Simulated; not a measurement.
# Transmission past a defect: InAs wire along [110], 2 atoms a period, H-terminated, W in place of one edge or surface As, part 2 of 4

Wanted: the relaxed defect and the transmission past it, beside the channels of the perfect wire.

DFT PBE, plane waves, PAW; relaxation of a wire's period (the session's first sound run).

So far. Step 2 (Relaxation of atoms and period): The cell's length comes to 4.531 Å with spin left out.

### 3. The perfect wire

This step: DFT PBE, plane waves, PAW; channels and complex bands of a perfect wire.

At the relaxed period the Bloch states of the perfect wire are found at each energy: those that move forward count the open channels, and those that decay describe how a disturbance dies away inside the wire itself. An energy step of 0.035 eV is under the 0.039 eV that the program asks for its thermal average at 300 K.

File input.yaml:

```yaml
crystal:
  lattice:
    - [10.27, 0.0, 0.0]
    - [0.0, 9.707, 0.0]
    - [0.0, 0.0, 4.5307204852]
  atoms:
    - { symbol: H, position: [0.347768556, 0.660772766, 0.0] }
    - { symbol: In, position: [0.420752093, 0.499985981, 0.0] }
    - { symbol: As, position: [0.566915626, 0.499985981, 0.5] }
    - { symbol: H, position: [0.664873717, 0.382970602, 0.5] }
    - { symbol: H, position: [0.664873717, 0.617001359, 0.5] }
    - { symbol: H, position: [0.347768556, 0.339199195, 0.0] }
kpoints:
  mp_grid: { grid: [1, 1, 18] }
scf:
  occupations: { method: fermi_dirac, width: 0.05 }
hamiltonian:
  xc: pbe
output:
  transmission:
    e_range: [-1.26, 1.26]
    de: 0.035
    kmesh: [1, 1]
    reduced_basis: true
    leads: [[0, 0]]
basis:
  ecutwfc: "350 eV"
```

The run is started by

```sh
> dft run input.yaml --threads 4 --pin off --max-ram 16384MiB --backend cpu --events-out ev --progress --plain --runs-dir out
```

Numbers of over 12 decimals in the logs are rounded to 6 here.

The log of the run:

```text
Warning: basis.ecutwfc = 350 eV is below the records' recommended 420 eV, and the density's cutoff is lower with it unless basis.ecutrho_ratio is high enough to keep the records' density cutoff: compare with a run at a higher cutoff
[...]
Crystal: 6 atoms, lattice volume = 451.672 Å³
Basis set: ecut = 350 eV, 6719 PW (Γ)
Bands: 22, of which v1, the nominal top of the filled ones, is band 16 counted from 1 (15 counted from 0)
Symmetry: 4 space group operations
[...]
k-points: 10 of 18
[...]
SCF iter   1: F=—  HF=-10516.358514 eV  |F-HF|=—  |Δ(HF+E_count)|=         —  Δρ=1.66e-3  dr2=3.72e-2  ethr=1.77e-3  ⟨swp⟩=6.8  Hψ=1262  notcnv=0
[...]
SCF iter   6: F=-10516.356083 eV  HF=-10516.356083 eV  |F-HF|=1.99e-7  |Δ(HF+E_count)|=   3.40e-7  Δρ=4.27e-6  dr2=6.62e-8  ethr=3.13e-10  ⟨swp⟩=10.1  Hψ=974  notcnv=0
SCF 1 converged in 6 iterations: F = -10516.356083 eV  dr2 = 6.62e-8
[...]
transmission: 6 of 36 steps passed
transmission: 12 of 36 steps passed
[...]
transmission: 36 of 36 steps passed
Second SCF, for the conductance: iteration 1, dr2 7.015e-8 eV
Second SCF, for the conductance: iteration 2, dr2 1.405e-8 eV
transmission: 6 of 36 steps passed
transmission: 12 of 36 steps passed
[...]
transmission: 36 of 36 steps passed
SCF converged after 6 iterations
Free energy (F): -10516.356083 eV
[...]
Internal energy: -10516.356083 eV  (E = F + TS)
E sigma→0 (E₀):  -10516.356083 eV
Fermi energy:    -2.624933 eV
[...]
--- Band table (eV; the first three rows and the last of 10) ---
  k-point 0: bands = [... 12 lower, -7.9795, -5.5266, -5.3969, -4.2957, -0.9756, 0.5455, 0.8237, 0.9161, ... 2 higher]
  k-point 1: bands = [... 12 lower, -7.9752, -5.5679, -5.3948, -4.3490, -0.8439, 0.5378, 0.8286, 0.9233, ... 2 higher]
  k-point 2: bands = [... 12 lower, -7.9627, -5.6927, -5.3893, -4.4697, -0.4954, 0.5075, 0.8419, 0.9518, ... 2 higher]
  k-point 9: bands = [... 12 lower, -7.8321, -6.8540, -5.3344, -4.8958, 0.0508, 0.8378, 0.9348, 2.0669, ... 2 higher]
--- Transmission ---
  basis      : 731 plane waves across, 6 finite elements along
  points     : 1, standing for a mesh of 1 x 1
  filling    : by a second SCF (2 iterations) under fermi_dirac of width 0.025852 eV on a mesh of 1 x 1 x 36, whose Fermi level is -2.629819 eV
  energies   : 73 from -1.260000 to 1.260000 eV about the Fermi level, 0.035000 eV apart; the leads are filled to 0.000000 eV, and channels, transmission and decay are at 0.000000 eV
  crystal 0  : H4In1As1, at the sites [0, 0], period 4.5307 Å: whole cells are its period
    offset         : up to 0.0000 Å between an atom of the period and one for which it stands
    channels       : 0.000000e0 a spin
    conductance    : none, crystal 0 has no channel at the energies, or these end too early or step too widely for 300 K: set another output.transmission.e_range or a lower de, or, where they end at an eighth of basis.ecutwfc, a higher one
    slowest decay  : 0.2076 /Å at (0.0000, 0.0000)
```

Run time: 80 s. Hardware: 4 threads of Arm Neoverse V1, shared host; peak memory 0.84 GiB; 4.5 min of CPU time.

Reading the cycles: dr2 is the Hartree energy of the density residual (eV), the measure of convergence; HF is the Harris–Foulkes estimate of the energy, which meets the free energy F at convergence.

This step gave:

```
channels at the energy nearest the Fermi level, one spin        : 0
slowest decay in the lead at the energy nearest the Fermi level : 0.2076 Å⁻¹
band gap                                                        : 3.320 eV
```

The open channels of the lead, one spin stays at 0 for energy from -1.26 to 1.26 eV.

The slowest values at each energy, most degenerate partners merged, listed up to 1.5 1/Å. Im kz of the slowest decaying states against energy, zero at the Fermi level:

| energy (eV) | decay 1 (Å⁻¹) | decay 2 (Å⁻¹) | decay 3 (Å⁻¹) | decay 4 (Å⁻¹) |
| --- | --- | --- | --- | --- |
| -1.190 | 0.173 | 0.594 | 0.778 | 1.12 |
| -1.015 | 0.189 | 0.597 | 0.780 | 1.10 |
| -0.805 | 0.200 | 0.597 | 0.780 | 1.08 |
| -0.595 | 0.207 | 0.595 | 0.778 | 1.05 |
| -0.385 | 0.210 | 0.590 | 0.774 | 1.02 |
| -0.210 | 0.210 | 0.584 | 0.770 | 1.000 |
| 0.000 | 0.208 | 0.575 | 0.763 | 0.972 |
| 0.210 | 0.202 | 0.564 | 0.755 | 0.942 |
| 0.385 | 0.196 | 0.553 | 0.748 | 0.917 |
| 0.595 | 0.185 | 0.539 | 0.738 | 0.886 |
| 0.805 | 0.171 | 0.522 | 0.727 | 0.854 |
| 1.015 | 0.153 | 0.504 | 0.715 | 0.820 |
| 1.190 | 0.134 | 0.487 | 0.703 | 0.790 |

By hand: a barrier of this wire, of length L, would pass T ∝ exp(−2κL) at this energy; with κ = 0.208 Å⁻¹ one decade takes ln 10 / (2κ) = 5.55 Å.

At the computed energy nearest the Fermi level there are 0 channels a spin; the gap is 3.32 eV.

(Continued in part 3 of 4.)

[Logs are printed without paths, hosts, clocks, repeated set-up lines and the standing remarks that a program may print on its own settings, such as how far it seeks lower states.]

[Hosts, paths, dates, database ids (printed as entryN), source tags and the programs' standing remarks are cut or masked in the printed files.]
